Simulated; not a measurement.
**What other settings do to the phonons of Be2Sn (model cell, started as cuprite)**

Aim: a phonon run on Be2Sn (model cell, started as cuprite) at the usual settings, then tests of other inputs against it.

Calculated with an electronic-structure code; DFT PBEsol, scalar-relativistic, plane waves, PAW.

The structure was built from a prototype and need not be the compound's stable phase.

In doubt: the program warns that the response may not be converged on this k-mesh, which bears on the force constants and all frequencies.

## Step 1: The starting structure

The structure is cubic, space group Pn-3m (No. 224). The conventional cell has a = 5.386 Å, b = 5.386 Å, c = 5.386 Å, α = 90.00°, β = 90.00°, γ = 90.00°. Sn has 4 Be at 2.33 Å nearest. Be has 2 Sn at 2.33 Å nearest. Farther neighbours are not listed.

Coordinates:

```cif
data_structure
_symmetry_space_group_name_H-M 'P 1'
_symmetry_Int_Tables_number 1
_cell_length_a 5.3855
_cell_length_b 5.3855
_cell_length_c 5.3855
_cell_angle_alpha 90.000
_cell_angle_beta 90.000
_cell_angle_gamma 90.000
_cell_volume 156.20
loop_
_atom_site_label
_atom_site_type_symbol
_atom_site_fract_x
_atom_site_fract_y
_atom_site_fract_z
_atom_site_occupancy
Sn1 Sn 0.00000 0.00000 0.00000 1
Sn2 Sn 0.50000 0.50000 0.50000 1
Be3 Be 0.25000 0.25000 0.25000 1
Be4 Be 0.75000 0.75000 0.25000 1
Be5 Be 0.75000 0.25000 0.75000 1
Be6 Be 0.25000 0.75000 0.75000 1
```

## Step 2: Linear response at the zone centre

The cell comes from relaxations at this level that are not shown. The zone centre comes first: it holds the modes that light can see, as far as symmetry allows. The response to a homogeneous field gives the Born charges and the dielectric tensor, and its change with displacement the Raman tensors.

input.yaml

```yaml
crystal:
  lattice:
    - [5.38552, 0.0, 0.0]
    - [0.0, 5.38552, 0.0]
    - [0.0, 0.0, 5.38552]
  atoms:
    - { symbol: Sn, position: [0.0, 0.0, 0.0] }
    - { symbol: Sn, position: [0.5, 0.5, 0.5] }
    - { symbol: Be, position: [0.25, 0.25, 0.25] }
    - { symbol: Be, position: [0.75, 0.75, 0.25] }
    - { symbol: Be, position: [0.75, 0.25, 0.75] }
    - { symbol: Be, position: [0.25, 0.75, 0.75] }
kpoints:
  mp_grid: { grid: [6, 6, 6] }
hamiltonian:
  xc: pbesol
scf:
  occupations: { method: fixed }
output:
  eigenvalues: true
phonons:
  method: dfpt
  dielectric: true
  rigid_motions: translations
  raman: true
```

Launch:

```
$ dft run input.yaml --threads 8 --pin off --max-ram 14336MiB --backend cpu --events-out ev --progress --plain --runs-dir out
```

Numbers of over 12 decimals in the logs are rounded to 6 here.

The log of the run:

```text
Engine: dft, aarch64-unknown-linux-gnu
Pseudopotentials: kind: paw
Pseudopotential: Sn, paw, valence charge 14, recommended cutoff 420 eV (normal), Sn.paw
Pseudopotential: Be, paw, valence charge 2, recommended cutoff 420 eV (normal), Be.paw
Functional definition: PBEsol
  exchange = pbesol_x
  correlation = pbesol_c
Crystal: 6 atoms, lattice volume = 156.201 Å³
Basis set: ecut = 420 eV, 2969 PW (Γ), exchange–correlation on 72×72×72 points (8 copies of the dense FFT grid, shifted against one another)
Bands: 24, of which v1, the nominal top of the filled ones, is band 18 counted from 1 (17 counted from 0)
Symmetry: 48 space group operations
k-points: 68 of 216 (irreducible under 2 space group operations, time reversal used)
Non-local potential: Sn, projectors of the file, l = 0: 2, l = 1: 2, l = 2: 2, l = 3: 2
Non-local potential: Be, projectors of the file, l = 0: 2, l = 1: 2, l = 2: 1
PAW form: soft (Blöchl's): semilocal exchange-correlation on the pseudo side does not see the compensation charge
PAW frozen core: Sn, regenerated for the run's functional, and the local potential with it (the file was generated under x = pbe(κ = 0.804, μ = 0.219515), c = pbe(β = 0.066725))
PAW frozen core: Be, regenerated for the run's functional, and the local potential with it (the file was generated under x = pbe(κ = 0.804, μ = 0.219515), c = pbe(β = 0.066725))
PAW one-centre angular grid: Sn, 590 points (default); XC on 64 Gauss nodes
PAW one-centre angular grid: Be, 110 points (default); XC on 64 Gauss nodes
Initial density: superposition of atomic densities (neutral atoms: chi_scale 0, normalization atom), corrected by the library's trained network
Initial wavefunctions: pseudopotential atomic-orbital guess
Functional: x = pbesol(κ = 0.804, μ = 0.123457), c = pbesol(β = 0.046)
SCF iter   1: F=—  HF=-12253.947594 eV  |F-HF|=—  |Δ(HF+E_count)|=         —  Δρ=2.80e-3  dr2=2.06e-2  ethr=1.77e-3  ⟨swp⟩=5.8  Hψ=7887  notcnv=0  defer=220
preconditioner: auto → Resta (q_TF=auto, 2.136 Å⁻¹)  ε∞=5.4  [insulator: Δε(μ)=0.553 eV  Ē_g=5.692 eV  n_scr=26 (ndim 8)  ℏωp=11.9 eV  f_vac=0.000  ε∞_Penn≈5.4]
SCF iter   2: F=—  HF=-12253.938615 eV  |F-HF|=—  |Δ(HF+E_count)|=   8.98e-3  Δρ=1.61e-3  dr2=7.04e-3  ethr=5.71e-5  ⟨swp⟩=2.3  Hψ=2705  notcnv=0  defer=264
SCF iter   3: F=—  HF=-12253.936415 eV  |F-HF|=—  |Δ(HF+E_count)|=   2.20e-3  Δρ=4.64e-4  dr2=2.20e-4  ethr=1.96e-5  ⟨swp⟩=3.1  Hψ=2897  notcnv=0  defer=267
SCF iter   4: F=—  HF=-12253.936347 eV  |F-HF|=—  |Δ(HF+E_count)|=   6.74e-5  Δρ=1.04e-4  dr2=2.59e-5  ethr=6.10e-7  ⟨swp⟩=2.0  Hψ=2757  notcnv=0  defer=266
SCF iter   5: F=—  HF=-12253.936352 eV  |F-HF|=—  |Δ(HF+E_count)|=   4.90e-6  Δρ=6.98e-5  dr2=9.29e-6  ethr=7.20e-8  ⟨swp⟩=1.0  Hψ=1516  notcnv=0  defer=179
SCF iter   6: F=—  HF=-12253.936352 eV  |F-HF|=—  |Δ(HF+E_count)|=   4.53e-7  Δρ=4.71e-5  dr2=2.98e-6  ethr=2.58e-8  ⟨swp⟩=1.2  Hψ=1644  notcnv=0  defer=148
SCF iter   7: F=—  HF=-12253.936349 eV  |F-HF|=—  |Δ(HF+E_count)|=   2.87e-6  Δρ=6.63e-6  dr2=6.15e-8  ethr=8.29e-9  ⟨swp⟩=2.0  Hψ=2495  notcnv=0  defer=126
SCF iter   8: F=—  HF=-12253.936349 eV  |F-HF|=—  |Δ(HF+E_count)|=   1.95e-8  Δρ=5.99e-7  dr2=4.77e-10  ethr=1.71e-10  ⟨swp⟩=2.0  Hψ=2740  notcnv=0  defer=126
SCF iter   9: F=-12253.936349 eV  HF=-12253.936349 eV  |F-HF|=3.64e-12  |Δ(HF+E_count)|=  1.86e-10  Δρ=8.91e-8  dr2=1.72e-11  ethr=1.00e-12  ⟨swp⟩=13.7  Hψ=12053  notcnv=0
SCF 1 converged in 9 iterations: F = -12253.936349 eV  dr2 = 1.72e-11
  greatest PAW one-centre occupation: 0.990 electrons in one spin orbital (limit 2), on the Sn atom at site 1 (counted from 0), in its partial waves of l = 2
DFPT response loops at Γ: preconditioner auto → Resta (q_TF=auto, 2.136 Å⁻¹)  ε∞=10.4 (no band partly filled); β = 1.00, the filter's whole step (`scf.mixing.beta` (0.50) is not read by the response loops at its default; to damp them type it under 1.00, their step now; it binds the ground state too); Broyden in place of MSR1
── the response to a field inside a basis, on 8×8×8 k-points: an SCF that follows is theirs, and a resumed run solves both again ──
Bands: 19, of which v1, the nominal top of the filled ones, is band 18 counted from 1 (17 counted from 0)
k-points: 20
Initial density: handed on by an earlier stage of this run
Initial wavefunctions: pseudopotential atomic-orbital guess (no wavefunctions were taken with the density)
Eigensolver: Dense (20 Hₖ)
SCF iter   1: F=—  HF=-12253.931949 eV  |F-HF|=—  |Δ(HF+E_count)|=         —  Δρ=2.76e-5  dr2=3.60e-7  ethr=1.00e-1
preconditioner: auto → Resta (q_TF=auto, 2.136 Å⁻¹)  ε∞=8.0  [insulator: Δε(μ)=0.770 eV  Ē_g=4.497 eV  n_scr=26 (ndim 8)  ℏωp=11.9 eV  f_vac=0.000  ε∞_Penn≈8.0]
SCF iter   2: F=—  HF=-12253.931950 eV  |F-HF|=—  |Δ(HF+E_count)|=   1.01e-6  Δρ=1.50e-5  dr2=1.18e-7  ethr=1.00e-9
SCF iter   3: F=—  HF=-12253.931950 eV  |F-HF|=—  |Δ(HF+E_count)|=   4.40e-7  Δρ=1.75e-6  dr2=4.61e-9  ethr=3.27e-10
SCF iter   4: F=—  HF=-12253.931950 eV  |F-HF|=—  |Δ(HF+E_count)|=   2.98e-9  Δρ=6.14e-7  dr2=6.07e-10  ethr=1.28e-11
SCF iter   5: F=-12253.931950 eV  HF=-12253.931950 eV  |F-HF|=1.27e-11  |Δ(HF+E_count)|=  6.66e-10  Δρ=7.76e-8  dr2=6.19e-12  ethr=1.69e-12
SCF 1 converged in 5 iterations: F = -12253.931950 eV  dr2 = 6.19e-12
DFPT response loops at Γ: preconditioner auto → Resta (q_TF=auto, 2.136 Å⁻¹)  ε∞=8.8 (no band partly filled); β = 1.00, the filter's whole step (`scf.mixing.beta` (0.50) is not read by the response loops at its default; to damp them type it under 1.00, their step now; it binds the ground state too); Broyden in place of MSR1
DFPT response loops at Γ: mixed as the last ones told, above
WARN: field response: ε∞ stands inside a basis, on 8×8×8 points; the force constants stand on the 6×6×6 k-mesh, whose period is 11.98 times the interband length at k = (0.0000, -0.5000, -0.5000), direct gap 1.615 eV, under 14: take them and everything formed from them as unconverged, and compare with a denser kpoints.mp_grid
SCF converged after 9 iterations
Free energy (F): -12253.936349 eV
Harris-Foulkes:  -12253.936349 eV  (|F-HF|=3.64e-12)
Internal energy: -12253.936349 eV  (E = F + TS)
E sigma→0 (E₀):  -12253.936349 eV
Fermi energy:    2.770835 eV
--- Per-component energies (eV) ---
  E_band       = -335.107234
  E_kinetic    = 438.465418
  E_local      = -2930.815134  (includes V_loc(G=0)·N_el)
  E_nonlocal   = -38.351243
  E_hartree    = 1590.643678
  E_xc         = -825.605077
  E_vxc        = -262.982569  (∫ρ·V_xc dr)
  E_paw        = -8363.562795  (= ΣΔE_a)
  E_vpaw       = -722.710862  (= ΣTr[D̂ρ^β])
  E_aug_tail   = -0.000003  (compensation charges beyond the density's cutoff)
  E_ewald      = -2125.318997
  E_core_change = 0.607805  (= ΣΔE_core)
  E_smearing   = -0.000000  (= −TS)
  E_closure    = 0.000000  (closes the sum)
  Σ components = -12253.936349   (vs F -12253.936349, Δ=0.00e0)
--- Band table (eV; the first three rows and the last of 68) ---
  k-point 0: bands = [... 14 lower, 1.0015, 2.7708, 2.7708, 2.7708, 3.3249, 3.3249, 5.5502, 6.6051, ... 2 higher]
  k-point 1: bands = [... 14 lower, 1.0821, 2.2623, 2.6819, 2.6819, 3.4502, 3.9463, 6.1179, 6.1788, ... 2 higher]
  k-point 2: bands = [... 14 lower, 1.2890, 1.4263, 2.4420, 2.4420, 3.8229, 5.1919, 5.2368, 6.2929, ... 2 higher]
  k-point 67: bands = [... 14 lower, 0.4167, 0.9688, 0.9688, 0.9688, 5.8941, 5.8941, 5.8941, 7.8933, ... 2 higher]
--- Phonons (Γ-DFPT): 2 representative perturbations + reference, on 68 of 216 k-points (Σ response iterations 6) ---
  k mesh reduced under 2 symmetry operations, with k and −k counted as one. Each operation leaves every solved perturbation unchanged. A smaller set is not considered because the run solves the response to a homogeneous field
  ASR residual: 1.105e-4 → 0.000e0 eV/Å²; symmetrization residual: 6.294e-7 eV/Å²
  ASR residual per site (eV/Å²): 1.11e-4 1.11e-4 6.49e-5 6.49e-5 6.49e-5 6.49e-5
  Γ frequencies (cm⁻¹): -80.49 -80.49 -80.49 0.00 0.00 0.00 86.32 86.32 86.32 137.90 137.90 137.90 242.06 242.06 655.88 656.81 656.81 656.81
  ε∞ (high-frequency dielectric tensor):
       11.246623    -0.000000     0.000000
       -0.000000    11.246623     0.000000
        0.000000     0.000000    11.246623
  softest optical mode at Γ: -80.49 cm⁻¹; the repairs (sum rule, projections) moved no ω² at Γ by more than (1.54 cm⁻¹)²
  Born effective charges Z* (e; rows j = field, columns β = displacement):
    site 0:
        -2.12558    0.00000   -0.00000
        -0.00000   -2.12558    0.00000
        -0.00000   -0.00000   -2.12558
    site 1:
        -2.12558    0.00000   -0.00000
        -0.00000   -2.12558   -0.00000
        -0.00000    0.00000   -2.12558
    site 2:
         1.06279    0.57957    0.57957
         0.57957    1.06279    0.57957
         0.57957    0.57957    1.06279
    site 3:
         1.06279    0.57957   -0.57957
         0.57957    1.06279   -0.57957
        -0.57957   -0.57957    1.06279
    site 4:
         1.06279   -0.57957    0.57957
        -0.57957    1.06279   -0.57957
         0.57957   -0.57957    1.06279
    site 5:
         1.06279   -0.57957   -0.57957
        -0.57957    1.06279    0.57957
        -0.57957    0.57957    1.06279
  Z* charge neutrality: 3.743e-5 e pre-enforcement
  solved inside a basis spanned on kpoints, on 8×8×8 k-points transformed towards the longest dipole: ε∞ is read to err by 3.6e-2, Z* by 1.5e-2 e (field_mesh: kpoints solves on kpoints); Z* is corrected for what the basis lacks
  Raman tensors (in the event stream and the table raman_tensors.tsv): an entry may err by 1.3e1 Å², one of the second-order susceptibility by 3.7e-18 pm/V (basis, points and sum rule); their sum over the sites missed zero by 3.553e-15 Å² ahead of its enforcement
  optical modes at Γ without the LO–TO term, one row a degenerate level:
      ω (cm⁻¹)  modes    IR ((D/Å)²/amu)  static Raman (Å⁴/amu)  depolarisation
        -80.49      3             0.0000                 0.0000               —
         86.32      3             5.9996                 0.0000               —
        137.90      3             0.0000               429.0854           0.750
        242.06      2             0.0000                 0.0000               —
        655.88      1             0.0000                 0.0000               —
        656.81      3            54.6044                 0.0000               —
  optical modes at Γ + LO–TO along q̂ = [1.0000, 0.0000, 0.0000]:
      ω (cm⁻¹)  modes    IR ((D/Å)²/amu)  static Raman (Å⁴/amu)  depolarisation
        -80.49      3             0.0000                 0.0000               —
         86.32      2             3.9997                 0.0000               —
         98.78      1             1.8051                 0.0000               —
        137.90      3             0.0000               429.0854           0.750
        242.06      2             0.0000                 0.0000               —
        655.88      1             0.0000                 0.0000               —
        656.81      2            36.4030                 0.0000               —
        673.51      1            18.3962                 0.0000               —
  optical modes at Γ + LO–TO along q̂ = [0.0000, 1.0000, 0.0000]:
      ω (cm⁻¹)  modes    IR ((D/Å)²/amu)  static Raman (Å⁴/amu)  depolarisation
        -80.49      3             0.0000                 0.0000               —
         86.32      2             3.9997                 0.0000               —
         98.78      1             1.8051                 0.0000               —
        137.90      3             0.0000               429.0854           0.750
        242.06      2             0.0000                 0.0000               —
        655.88      1             0.0000                 0.0000               —
        656.81      2            36.4030                 0.0000               —
        673.51      1            18.3962                 0.0000               —
  optical modes at Γ + LO–TO along q̂ = [0.0000, 0.0000, 1.0000]:
      ω (cm⁻¹)  modes    IR ((D/Å)²/amu)  static Raman (Å⁴/amu)  depolarisation
        -80.49      3             0.0000                 0.0000               —
         86.32      2             3.9997                 0.0000               —
         98.78      1             1.8051                 0.0000               —
        137.90      3             0.0000               429.0854           0.750
        242.06      2             0.0000                 0.0000               —
        655.88      1             0.0000                 0.0000               —
        656.81      2            36.4030                 0.0000               —
        673.51      1            18.3962                 0.0000               —
```

The job ended after 75 s (8 threads of Arm Neoverse V2, shared host; peak memory 2.7 GiB; 8.7 min of CPU time).

In the SCF lines HF is the Harris–Foulkes energy and dr2 the Hartree energy of the density residual, in eV; the loop may stop once dr2 is under the threshold and the program's other checks hold. Hψ counts applications of the Hamiltonian.

This step gave:

* gap on the k-mesh: 0.5541 eV
* volume per atom: 26.03 Å³
* sum-rule residual before enforcement: 1.11e-4 eV/Å²
* miss of the charge sum rule: 3.74e-5 e
* estimated error of the dielectric tensor: 0.03643
* estimated error of the Born charges: 0.01464 e
* point group: m-3m
* highest optical mode at the zone centre (no LO-TO term): 656.8 cm⁻¹
* lowest optical zone-centre mode: -80.49 cm⁻¹
* mean high-frequency dielectric constant: 11.25
* largest Born charge (third of the trace): -2.126 e
* top of the zone-centre spectrum with the field: 673.5 cm⁻¹

Without the LO-TO term. Patterns of degenerate modes are one choice out of their space. The modes at Γ (shares of kinetic energy by element, %) (negative means imaginary):

```
mode  frequency (cm⁻¹)  symmetry  Sn %  Be %
   1             -80.5       T2u     0   100
   2             -80.5       T2u     0   100
   3             -80.5       T2u     0   100
   4               0.0  acoustic    87    13
   5               0.0  acoustic    87    13
   6               0.0  acoustic    87    13
   7              86.3       T1u     9    91
   8              86.3       T1u     9    91
   9              86.3       T1u     9    91
  10             137.9       T2g   100     0
  11             137.9       T2g   100     0
  12             137.9       T2g   100     0
  13             242.1        Eu     0   100
  14             242.1        Eu     0   100
  15             655.9       A2u     0   100
  16             656.8       T1u     5    95
  17             656.8       T1u     5    95
  18             656.8       T1u     5    95
```

Displacements in mode 1 (-80.5 cm⁻¹), the largest set to 1:
```
Sn1  0.00  0.00  0.00
Sn2  0.00  0.00  0.00
Be3  0.48  0.41 -0.89
Be4 -0.11  1.00  0.89
Be5  0.11 -0.41 -0.52
Be6 -0.48 -1.00  0.52
```

Displacements in mode 16 (656.8 cm⁻¹), the largest set to 1:
```
Sn1  0.00  0.12  0.02
Sn2  0.00  0.12  0.02
Be3 -1.00 -0.96 -0.99
Be4 -0.66 -0.63  0.67
Be5  0.66 -0.63  0.67
Be6  1.00 -0.96 -0.99
```

Before it was imposed, the acoustic sum rule was missed by 1.1e-4 eV/Å² and the charge sum rule by 3.7e-5 e. Small misses are needed for a sound result but don't prove that mesh and cutoff are converged. The lowest optical mode is imaginary, 80.5i cm⁻¹, so the energy falls along it.

The log warns of the k mesh: “the force constants stand on the 6×6×6 k-mesh, whose period is 11.98 times the interband length at k = (0.0000, -0.5000, -0.5000), direct gap 1.615 eV, under 14: take them and everything formed from them as unconverged”.

[end of part 1 of 2]

[Logs are printed without paths, hosts, clocks, repeated set-up lines and the standing remarks that a program may print on its own settings, such as how far it seeks lower states.]

[Hosts, paths, dates, database ids (printed as entryN), source tags and the programs' standing remarks are cut or masked in the printed files.]
